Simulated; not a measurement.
# Simulated STM of Pt(110)-(1x3)-Br, hollow site

Aim: Tersoff-Hamann images and vacuum spectra of Pt(110)-(1x3)-Br, hollow site.

Program: an electronic-structure code. Level of theory: plane-wave DFT, PBE, built-in PAW, in the first sound run; inputs show where later runs differ. Results are calculated unless marked as measured.

## (1) Starting point

The cell holds 16 atoms: 15 Pt and 1 Br. Its edges and angles: a = 11.760 Å, b = 2.772 Å, c = 23.570 Å, α = 90.0°, β = 90.0°, γ = 90.0°. Vacuum lies along c.

## (2) Relaxing the slab

The structure is relaxed first, because levels and dipoles at a surface follow the positions of the outer atoms.

The input, input.yaml:

```yaml
crystal:
  lattice:
    - [11.76, 0.0, 0.0]
    - [0.0, 2.7718585823, 0.0]
    - [0.0, 0.0, 23.5700426489]
  atoms:
    - { symbol: Pt, position: [0.0, 0.0, 0.3606272643] }
    - { symbol: Pt, position: [0.33333333, 0.0, 0.3606272643] }
    - { symbol: Pt, position: [0.66666667, 0.0, 0.3606272643] }
    - { symbol: Pt, position: [0.16666667, 0.5, 0.4194277218] }
    - { symbol: Pt, position: [0.5, 0.5, 0.4194277218] }
    - { symbol: Pt, position: [0.83333333, 0.5, 0.4194277218] }
    - { symbol: Pt, position: [0.0, 0.0, 0.4782281793] }
    - { symbol: Pt, position: [0.33333333, 0.0, 0.4782281793] }
    - { symbol: Pt, position: [0.66666667, 0.0, 0.4782281793] }
    - { symbol: Pt, position: [0.16666667, 0.5, 0.5370286368] }
    - { symbol: Pt, position: [0.5, 0.5, 0.5370286368] }
    - { symbol: Pt, position: [0.83333333, 0.5, 0.5370286368] }
    - { symbol: Pt, position: [0.0, 0.0, 0.5958290943] }
    - { symbol: Pt, position: [0.33333333, 0.0, 0.5958290943] }
    - { symbol: Pt, position: [0.66666667, 0.0, 0.5958290943] }
    - { symbol: Br, position: [0.1666666667, 0.5, 0.6393727357] }
kpoints:
  mp_grid: { grid: [3, 10, 1] }
hamiltonian:
  xc: pbe
scf:
  occupations: { method: fermi_dirac, width: 0.1 }
  convergence: { dr2_threshold: 1.0e-08 }
efield:
  axis: 3
  dipole_correction: true
  ramp_position: 0.97
  ramp_width: 0.06
relax:
  f_tol: 0.015
  max_steps: 90
  constraints: [{ sites: [0, 1, 2, 3, 4, 5] }]
output:
  write_potential: true
  write_density: true
  volumetric_format: npy
```

Started as:

```
$ dft run input.yaml --threads 8 --pin off --max-ram 12288MiB --backend cpu --events-out ev --progress --plain --runs-dir out
```

Numbers of over 12 decimals in the logs are rounded to 6 here.

Output:

```text
Engine: dft, aarch64-unknown-linux-gnu
Pseudopotentials: kind: paw
Pseudopotential: Pt, paw, valence charge 18, recommended cutoff 420 eV (normal), Pt.paw
Pseudopotential: Br, paw, valence charge 7, recommended cutoff 420 eV (normal), Br.paw
Functional definition: PBE
  parameter kappa = 0.804
  parameter beta = 0.066725
  exchange = pbe_x(kappa = kappa, mu = beta*pi^2/3)
  correlation = pbe_c(beta = beta)
Crystal: 16 atoms, lattice volume = 768.314 Å³
Basis set: ecut = 420 eV, 15049 PW (Γ), exchange–correlation on 160×40×320 points (8 copies of the dense FFT grid, shifted against one another)
Bands: 167, of which v1, the nominal top of the filled ones, is band 139 counted from 1 (138 counted from 0)
Symmetry: 4 space group operations
Space group: Pmm2 (ITA 25), of the structure as read, at distance tolerance 9.2e-5 Å
k-points: 12 of 30
Non-local potential: Pt, projectors of the file, l = 0: 3, l = 1: 2, l = 2: 2, l = 3: 1
Non-local potential: Br, projectors of the file, l = 0: 2, l = 1: 2, l = 2: 2
PAW form: soft (Blöchl's): semilocal exchange-correlation on the pseudo side does not see the compensation charge
PAW one-centre angular grid: Pt, 590 points (default); XC on 64 Gauss nodes
PAW one-centre angular grid: Br, 110 points (default); XC on 64 Gauss nodes
Initial density: superposition of atomic densities (neutral atoms: chi_scale 0, normalization atom), corrected by the library's trained network
Initial wavefunctions: pseudopotential atomic-orbital guess
Functional: x = pbe(κ = 0.804, μ = 0.219515), c = pbe(β = 0.066725)
SCF iter   1: F=—  HF=-190620.269333 eV  |F-HF|=—  |Δ(HF+E_count)|=         —  Δρ=9.54e-3  dr2=8.44e0  ethr=1.77e-3  p=0.048 e·Å  D=1.13e-2 V/Å  ΔV_dip=-0.27 eV  dr2_dipole=2.64e0  V_vac-E_F(+/−)=4.65/4.91 eV  ⟨swp⟩=7.2  Hψ=8814  notcnv=0  defer=79
efield: sawtooth ramp at fractional position 0.9700 (set: `efield.ramp_position`, or a place that a band, a saddle search or an elastic batch's reference lends), width 0.0600; the density the first Hamiltonian is built on has a dipole p = 0.048 e·Å; the dipole correction subtracts the counter field D = 1.13e-2 V/Å, which shifts the + side's vacuum level by -0.27 eV against the − side's; the planar-averaged density in the ramp window peaks in size at 5.2e-6 e/Å³
preconditioner: auto → LDOS  [metal: Δε(μ)=0.020 eV  Ē_g=7.204 eV  σ=0.100 eV  W_gap=0.05  n_scr=126 (ndim 8)  ℏωp=16.8 eV  f_vac=0.619  D(μ)=27.24/eV (n_scr^D=200)  β→1.0]
SCF iter   2: F=—  HF=-190620.118166 eV  |F-HF|=—  |Δ(HF+E_count)|=   1.51e-1  Δρ=4.49e-3  dr2=2.69e-1  ethr=1.77e-3  p=0.080 e·Å  D=1.87e-2 V/Å  ΔV_dip=-0.44 eV  dr2_dipole=3.97e-2  V_vac-E_F(+/−)=4.79/5.23 eV  ⟨swp⟩=2.0  Hψ=2381  notcnv=0  defer=133
SCF iter   3: F=—  HF=-190620.113455 eV  |F-HF|=—  |Δ(HF+E_count)|=   4.71e-3  Δρ=2.42e-3  dr2=1.81e-1  ethr=9.71e-5  p=0.089 e·Å  D=2.09e-2 V/Å  ΔV_dip=-0.49 eV  dr2_dipole=1.58e-2  V_vac-E_F(+/−)=4.71/5.21 eV  ⟨swp⟩=2.1  Hψ=3044  notcnv=0  defer=137
SCF iter   4: F=—  HF=-190620.095607 eV  |F-HF|=—  |Δ(HF+E_count)|=   1.78e-2  Δρ=8.43e-4  dr2=1.18e-2  ethr=6.54e-5  p=0.093 e·Å  D=2.19e-2 V/Å  ΔV_dip=-0.52 eV  dr2_dipole=7.78e-5  V_vac-E_F(+/−)=4.75/5.27 eV  ⟨swp⟩=2.0  Hψ=2852  notcnv=0  defer=137
SCF iter   5: F=—  HF=-190620.095466 eV  |F-HF|=—  |Δ(HF+E_count)|=   1.40e-4  Δρ=3.87e-4  dr2=5.57e-3  ethr=4.27e-6  p=0.097 e·Å  D=2.28e-2 V/Å  ΔV_dip=-0.54 eV  dr2_dipole=8.32e-6  V_vac-E_F(+/−)=4.74/5.28 eV  ⟨swp⟩=3.2  Hψ=3242  notcnv=0  defer=137
SCF iter   6: F=—  HF=-190620.095247 eV  |F-HF|=—  |Δ(HF+E_count)|=   2.20e-4  Δρ=1.80e-4  dr2=1.26e-3  ethr=2.01e-6  p=0.099 e·Å  D=2.33e-2 V/Å  ΔV_dip=-0.55 eV  dr2_dipole=8.56e-6  V_vac-E_F(+/−)=4.75/5.29 eV  ⟨swp⟩=1.2  Hψ=1870  notcnv=0  defer=137
SCF iter   7: F=—  HF=-190620.095243 eV  |F-HF|=—  |Δ(HF+E_count)|=   3.60e-6  Δρ=7.40e-5  dr2=9.17e-5  ethr=4.54e-7  p=0.100 e·Å  D=2.35e-2 V/Å  ΔV_dip=-0.55 eV  dr2_dipole=9.99e-7  V_vac-E_F(+/−)=4.75/5.30 eV  ⟨swp⟩=2.1  Hψ=2503  notcnv=0  defer=137
SCF iter   8: F=—  HF=-190620.095321 eV  |F-HF|=—  |Δ(HF+E_count)|=   7.82e-5  Δρ=3.06e-5  dr2=1.62e-5  ethr=3.31e-8  p=0.100 e·Å  D=2.35e-2 V/Å  ΔV_dip=-0.55 eV  dr2_dipole=8.22e-7  V_vac-E_F(+/−)=4.75/5.30 eV  ⟨swp⟩=2.0  Hψ=2759  notcnv=0  defer=137
SCF iter   9: F=—  HF=-190620.094742 eV  |F-HF|=—  |Δ(HF+E_count)|=   5.79e-4  Δρ=1.54e-5  dr2=4.66e-6  ethr=5.86e-9  p=0.100 e·Å  D=2.35e-2 V/Å  ΔV_dip=-0.55 eV  dr2_dipole=3.19e-9  V_vac-E_F(+/−)=4.75/5.30 eV  ⟨swp⟩=2.0  Hψ=2901  notcnv=0  defer=134
SCF iter  10: F=—  HF=-190620.094742 eV  |F-HF|=—  |Δ(HF+E_count)|=   1.12e-7  Δρ=7.18e-6  dr2=8.87e-7  ethr=1.68e-9  p=0.100 e·Å  D=2.34e-2 V/Å  ΔV_dip=-0.55 eV  dr2_dipole=8.64e-9  V_vac-E_F(+/−)=4.75/5.30 eV  ⟨swp⟩=2.0  Hψ=2757  notcnv=0  defer=134
SCF iter  11: F=—  HF=-190620.094743 eV  |F-HF|=—  |Δ(HF+E_count)|=   8.47e-7  Δρ=3.51e-6  dr2=2.70e-7  ethr=3.20e-10  p=0.099 e·Å  D=2.34e-2 V/Å  ΔV_dip=-0.55 eV  dr2_dipole=4.32e-11  V_vac-E_F(+/−)=4.75/5.30 eV  ⟨swp⟩=2.8  Hψ=3070  notcnv=0  defer=134
SCF iter  12: F=—  HF=-190620.094744 eV  |F-HF|=—  |Δ(HF+E_count)|=   2.92e-7  Δρ=1.22e-6  dr2=3.31e-8  ethr=9.75e-11  p=0.099 e·Å  D=2.34e-2 V/Å  ΔV_dip=-0.55 eV  dr2_dipole=1.06e-9  V_vac-E_F(+/−)=4.75/5.30 eV  ⟨swp⟩=2.4  Hψ=2839  notcnv=0  defer=134
SCF iter  13: F=-190620.094744 eV  HF=-190620.094744 eV  |F-HF|=2.60e-8  |Δ(HF+E_count)|=   3.64e-8  Δρ=4.70e-7  dr2=5.84e-9  ethr=3.61e-12  p=0.099 e·Å  D=2.34e-2 V/Å  ΔV_dip=-0.55 eV  dr2_dipole=1.93e-11  V_vac-E_F(+/−)=4.75/5.30 eV  ⟨swp⟩=9.5  Hψ=13597  notcnv=0
SCF 1 converged in 13 iterations: F = -190620.094744 eV  dr2 = 5.84e-9
  greatest PAW one-centre occupation: 1.000 electrons in one spin orbital (limit 2), on the Pt atom at site 8 (counted from 0), in its partial waves of l = 0
relax step   1: F+E_penalty+E_count = -190620.09474358 eV  Δ(F+E_penalty+E_count) = +0.000e0 eV  max|allowed force component| = 2.761e0 eV/Å  Δτ_max = 0.0000 Å  (13 SCF iters, accepted)
Initial density: handed on by an earlier stage of this run
Initial wavefunctions: those handed on with the density
iter 1 solved again at ethr=1.17e-3 eV; its pass at ethr=3.10e-3 eV (dr2=3.24e0 eV) is discarded
SCF iter   1: F=—  HF=-190620.978642 eV  |F-HF|=—  |Δ(HF+E_count)|=         —  Δρ=1.24e-2  dr2=3.27e0  ethr=1.17e-3  p=0.099 e·Å  D=2.34e-2 V/Å  ΔV_dip=-0.55 eV  dr2_dipole=3.83e-2  V_vac-E_F(+/−)=4.78/5.33 eV  ⟨swp⟩=1.0  Hψ=7806  notcnv=0  defer=124
[...]
relax step   8: F+E_penalty+E_count = -190621.41329050 eV  Δ(F+E_penalty+E_count) = -1.241e-2 eV  max|allowed force component| = 6.643e-2 eV/Å  Δτ_max = 0.1817 Å  (11 SCF iters, accepted)
[...]
relax step   9: F+E_penalty+E_count = -190621.41424185 eV  Δ(F+E_penalty+E_count) = -9.513e-4 eV  max|allowed force component| = 2.937e-2 eV/Å  Δτ_max = 0.0188 Å  (10 SCF iters, accepted)
SCF iter   1: F=—  HF=-190621.415265 eV  |F-HF|=—  |Δ(HF+E_count)|=         —  Δρ=5.36e-4  dr2=2.29e-3  ethr=2.74e-5  p=-0.046 e·Å  D=-1.10e-2 V/Å  ΔV_dip=0.26 eV  dr2_dipole=2.39e-5  V_vac-E_F(+/−)=5.51/5.25 eV  ⟨swp⟩=2.0  Hψ=3424  notcnv=0  defer=137
efield: sawtooth ramp at fractional position 0.9700 (set: `efield.ramp_position`, or a place that a band, a saddle search or an elastic batch's reference lends), width 0.0600; the density the first Hamiltonian is built on has a dipole p = -0.046 e·Å; the dipole correction subtracts the counter field D = -1.10e-2 V/Å, which shifts the + side's vacuum level by +0.26 eV against the − side's; the planar-averaged density in the ramp window peaks in size at 1.4e-6 e/Å³
preconditioner: auto → LDOS  [metal: Δε(μ)=0.021 eV  Ē_g=7.058 eV  σ=0.100 eV  W_gap=0.05  n_scr=126 (ndim 8)  ℏωp=16.8 eV  f_vac=0.602  D(μ)=28.94/eV (n_scr^D=216)  β→1.0]
SCF iter   2: F=—  HF=-190621.415080 eV  |F-HF|=—  |Δ(HF+E_count)|=   1.85e-4  Δρ=1.78e-4  dr2=4.71e-4  ethr=8.26e-7  p=-0.047 e·Å  D=-1.10e-2 V/Å  ΔV_dip=0.26 eV  dr2_dipole=6.39e-6  V_vac-E_F(+/−)=5.51/5.25 eV  ⟨swp⟩=2.1  Hψ=3434  notcnv=0  defer=137
SCF iter   3: F=—  HF=-190621.415051 eV  |F-HF|=—  |Δ(HF+E_count)|=   2.87e-5  Δρ=1.25e-4  dr2=1.92e-4  ethr=1.70e-7  p=-0.046 e·Å  D=-1.09e-2 V/Å  ΔV_dip=0.26 eV  dr2_dipole=2.73e-6  V_vac-E_F(+/−)=5.51/5.25 eV  ⟨swp⟩=2.7  Hψ=3290  notcnv=0  defer=137
SCF iter   4: F=—  HF=-190621.415027 eV  |F-HF|=—  |Δ(HF+E_count)|=   2.41e-5  Δρ=3.35e-5  dr2=1.87e-5  ethr=6.94e-8  p=-0.046 e·Å  D=-1.09e-2 V/Å  ΔV_dip=0.26 eV  dr2_dipole=1.79e-8  V_vac-E_F(+/−)=5.51/5.25 eV  ⟨swp⟩=2.8  Hψ=3220  notcnv=0  defer=137
SCF iter   5: F=—  HF=-190621.414509 eV  |F-HF|=—  |Δ(HF+E_count)|=   5.17e-4  Δρ=1.70e-5  dr2=7.52e-6  ethr=6.74e-9  p=-0.046 e·Å  D=-1.09e-2 V/Å  ΔV_dip=0.26 eV  dr2_dipole=7.43e-8  V_vac-E_F(+/−)=5.51/5.25 eV  ⟨swp⟩=2.5  Hψ=3059  notcnv=0  defer=137
SCF iter   6: F=—  HF=-190621.414510 eV  |F-HF|=—  |Δ(HF+E_count)|=   9.11e-7  Δρ=7.65e-6  dr2=1.58e-6  ethr=2.71e-9  p=-0.046 e·Å  D=-1.10e-2 V/Å  ΔV_dip=0.26 eV  dr2_dipole=1.76e-8  V_vac-E_F(+/−)=5.51/5.25 eV  ⟨swp⟩=2.3  Hψ=2795  notcnv=0  defer=137
SCF iter   7: F=—  HF=-190621.414511 eV  |F-HF|=—  |Δ(HF+E_count)|=   4.24e-7  Δρ=2.85e-6  dr2=1.84e-7  ethr=5.70e-10  p=-0.047 e·Å  D=-1.10e-2 V/Å  ΔV_dip=0.26 eV  dr2_dipole=4.60e-10  V_vac-E_F(+/−)=5.51/5.25 eV  ⟨swp⟩=1.8  Hψ=2590  notcnv=0  defer=137
SCF iter   8: F=—  HF=-190621.414511 eV  |F-HF|=—  |Δ(HF+E_count)|=   7.16e-8  Δρ=1.01e-6  dr2=1.81e-8  ethr=6.64e-11  p=-0.047 e·Å  D=-1.10e-2 V/Å  ΔV_dip=0.26 eV  dr2_dipole=6.58e-10  V_vac-E_F(+/−)=5.51/5.25 eV  ⟨swp⟩=2.0  Hψ=2723  notcnv=0  defer=137
SCF iter   9: F=-190621.414511 eV  HF=-190621.414511 eV  |F-HF|=1.66e-8  |Δ(HF+E_count)|=   6.94e-8  Δρ=4.90e-7  dr2=4.55e-9  ethr=3.61e-12  p=-0.047 e·Å  D=-1.10e-2 V/Å  ΔV_dip=0.26 eV  dr2_dipole=2.52e-10  V_vac-E_F(+/−)=5.51/5.25 eV  ⟨swp⟩=9.0  Hψ=12931  notcnv=0
SCF 10 converged in 9 iterations: F = -190621.414511 eV  dr2 = 4.55e-9
relax step  10: F+E_penalty+E_count = -190621.41451097 eV  Δ(F+E_penalty+E_count) = -2.691e-4 eV  max|allowed force component| = 6.016e-3 eV/Å  Δτ_max = 0.0091 Å  (9 SCF iters, accepted)
NSCF: frozen V_eff on 12 k-points
the band table was solved once a step of the walk had ended and its energy, with any forces and stress, was formed, with the checks that follow a solve (9727 applications of the Hamiltonian). They found nothing against the state; the energy, forces and stress were not computed again (output.eigenvalues in the input reference)
SCF converged after 9 iterations
Free energy (F): -190621.414511 eV
Harris-Foulkes:  -190621.414511 eV  (|F-HF|=1.66e-8)
Internal energy: -190620.484473 eV  (E = F + TS)
E sigma→0 (E₀):  -190620.949492 eV
Entropy (-TS):   -0.930038 eV (-58.127 meV/atom)
Fermi energy:    3.408000 eV
Dipole field:    D = -0.010943 V/Å  (p = -0.046465 e·Å, saw-weighted, corrected)
Work function:   Φ+ = 5.5112 eV   Φ− = 5.2533 eV
Levels:          The Fermi level and band energies are counted from a zero that moves with the ramp; work functions are not
--- Per-component energies (eV) ---
  E_band       = -7210.611833
  E_kinetic    = 9679.132927
  E_local      = -417728.244118  (includes V_loc(G=0)·N_el)
  E_nonlocal   = 3076.334127
  E_hartree    = 203364.460558
  E_xc         = -4174.532867
  E_vxc        = -4623.018531  (∫ρ·V_xc dr)
  E_paw        = -144059.188386  (= ΣΔE_a)
  E_vpaw       = -4342.732121  (= ΣTr[D̂ρ^β])
  E_aug_tail   = 0.002969  (compensation charges beyond the density's cutoff)
  E_efield     = 0.000254  (sawtooth field / dipole correction)
  E_vefield    = -1.008985  (∫n·V_field dr)
  E_ewald      = 159221.550063
  E_smearing   = -0.930038  (= −TS)
  E_closure    = -0.000000  (closes the sum)
  Σ components = -190621.414511   (vs F -190621.414511, Δ=0.00e0)
--- Forces (eV/Å), atoms counted from 1 ---
  atom   1  Pt    -0.00510545     0.00000000     0.66347725
  atom   2  Pt     0.00510545     0.00000000     0.66347725
  atom   3  Pt     0.00000000     0.00000000     0.68670906
  atom   4  Pt     0.00000000     0.00000000    -0.85561149
  atom   5  Pt     0.03759546     0.00000000    -0.57718367
  atom   6  Pt    -0.03759546     0.00000000    -0.57718367
  atom   7  Pt    -0.00202841     0.00000000    -0.00137647
  atom   8  Pt     0.00202841     0.00000000    -0.00137647
  atom   9  Pt     0.00000000     0.00000000     0.00128612
  atom  10  Pt     0.00000000     0.00000000     0.00601615
  atom  11  Pt     0.00116462     0.00000000    -0.00243246
  atom  12  Pt    -0.00116462     0.00000000    -0.00243246
  atom  13  Pt     0.00223404     0.00000000    -0.00100595
  atom  14  Pt    -0.00223404     0.00000000    -0.00100595
  atom  15  Pt     0.00000000     0.00000000     0.00048098
  atom  16  Br     0.00000000     0.00000000    -0.00185171
  max |Σ_I F_I| component: 1.35e-5 eV/Å
--- Band table (eV; the first three rows and the last of 12) ---
  k-point 0: bands = [... 135 lower, 3.2642, 3.3361, 3.3469, 3.3555, 3.3588, 3.4256, 3.4973, 3.5025, ... 24 higher]
  k-point 1: bands = [... 135 lower, 3.0984, 3.1483, 3.1920, 3.2859, 3.2941, 3.3229, 3.3511, 3.4257, ... 24 higher]
  k-point 2: bands = [... 135 lower, 2.9178, 3.0064, 3.0279, 3.0998, 3.2613, 3.2683, 3.3595, 3.7110, ... 24 higher]
  k-point 11: bands = [... 135 lower, 3.6381, 3.6440, 3.6615, 3.7078, 4.8757, 5.1218, 5.4291, 5.5214, ... 24 higher]
--- Relaxed structure (10 steps of the walk, 10 accepted, 0 SCFs on fresh bases) ---
  F+E_penalty+E_count = -190621.41451097 eV   max|allowed force component| = 6.016e-3 eV/Å
  atoms:
    - { symbol: Pt, position: [1.6666666657894067e-9, 0.0, 0.360627] }
    - { symbol: Pt, position: [0.333333, 0.0, 0.360627] }
    - { symbol: Pt, position: [0.666667, 0.0, 0.360627] }
    - { symbol: Pt, position: [0.166667, 0.500000, 0.4194277218] }
    - { symbol: Pt, position: [0.500000, 0.500000, 0.4194277218] }
    - { symbol: Pt, position: [0.833333, 0.500000, 0.4194277218] }
    - { symbol: Pt, position: [-0.00167183, 0.0, 0.480137] }
    - { symbol: Pt, position: [0.335005, 0.0, 0.480137] }
    - { symbol: Pt, position: [0.666667, 0.0, 0.480314] }
    - { symbol: Pt, position: [0.166667, 0.500000, 0.540551] }
    - { symbol: Pt, position: [0.497638, 0.500000, 0.546315] }
    - { symbol: Pt, position: [0.835695, 0.500000, 0.546315] }
    - { symbol: Pt, position: [0.00511252, 0.0, 0.598459] }
    - { symbol: Pt, position: [0.328221, 0.0, 0.598459] }
    - { symbol: Pt, position: [0.666667, 0.0, 0.596408] }
    - { symbol: Br, position: [0.166667, 0.500000, 0.693650] }
```

It took 7.5 min on 8 threads of Arm Neoverse N1, shared host; peak memory 4.9 GiB.

This run has no spin polarisation although its electron count is odd.

Relaxation path:

| step | energy less that of the first step (eV) | largest force component (eV/Å) |
| --- | --- | --- |
| 1 | 0.0000 | 2.7612 |
| 2 | -0.7135 | 0.9537 |
| 3 | -0.9308 | 0.7842 |
| 4 | -1.1048 | 0.5429 |
| 5 | -1.2228 | 0.3596 |
| 6 | -1.2806 | 0.1776 |
| 7 | -1.3061 | 0.0885 |
| 8 | -1.3185 | 0.0664 |
| 9 | -1.3195 | 0.0294 |
| 10 | -1.3198 | 0.0060 |

The run keeps the 4 symmetry operations that it works with, so distortions that break them were not tested.

The atoms that moved most (Å):

| atom | dx | dy | dz | length |
| --- | --- | --- | --- | --- |
| Br16 | 0.000 | 0.000 | 1.279 | 1.279 |
| Pt12 | 0.028 | 0.000 | 0.219 | 0.221 |
| Pt11 | -0.028 | 0.000 | 0.219 | 0.221 |
| Pt13 | 0.060 | 0.000 | 0.062 | 0.086 |
| Pt14 | -0.060 | 0.000 | 0.062 | 0.086 |
| Pt10 | 0.000 | 0.000 | 0.083 | 0.083 |
| Pt9 | 0.000 | 0.000 | 0.049 | 0.049 |
| Pt8 | 0.020 | 0.000 | 0.045 | 0.049 |

Numbers from this step:

```yaml
energy_at_zero_smearing: -190620.9495 eV
work_function_upper_face: 5.511 eV
work_function_lower_face: 5.253 eV
dipole_along_the_normal: -0.04646 e·Å
step_between_the_vacuum_levels: 0.2579 eV
```

The relaxation took 10 steps and lowered the energy by 1.3 eV; the largest force on the free atoms ends at 0.0060 eV/Å.

The work function of the upper face is 5.51 eV.

[end of part 1 of 3]

[Logs are printed without paths, hosts, clocks, repeated set-up lines and the standing remarks that a program may print on its own settings, such as how far it seeks lower states.]

[Hosts, paths, dates, database ids (printed as entryN), source tags and the programs' standing remarks are cut or masked in the printed files.]
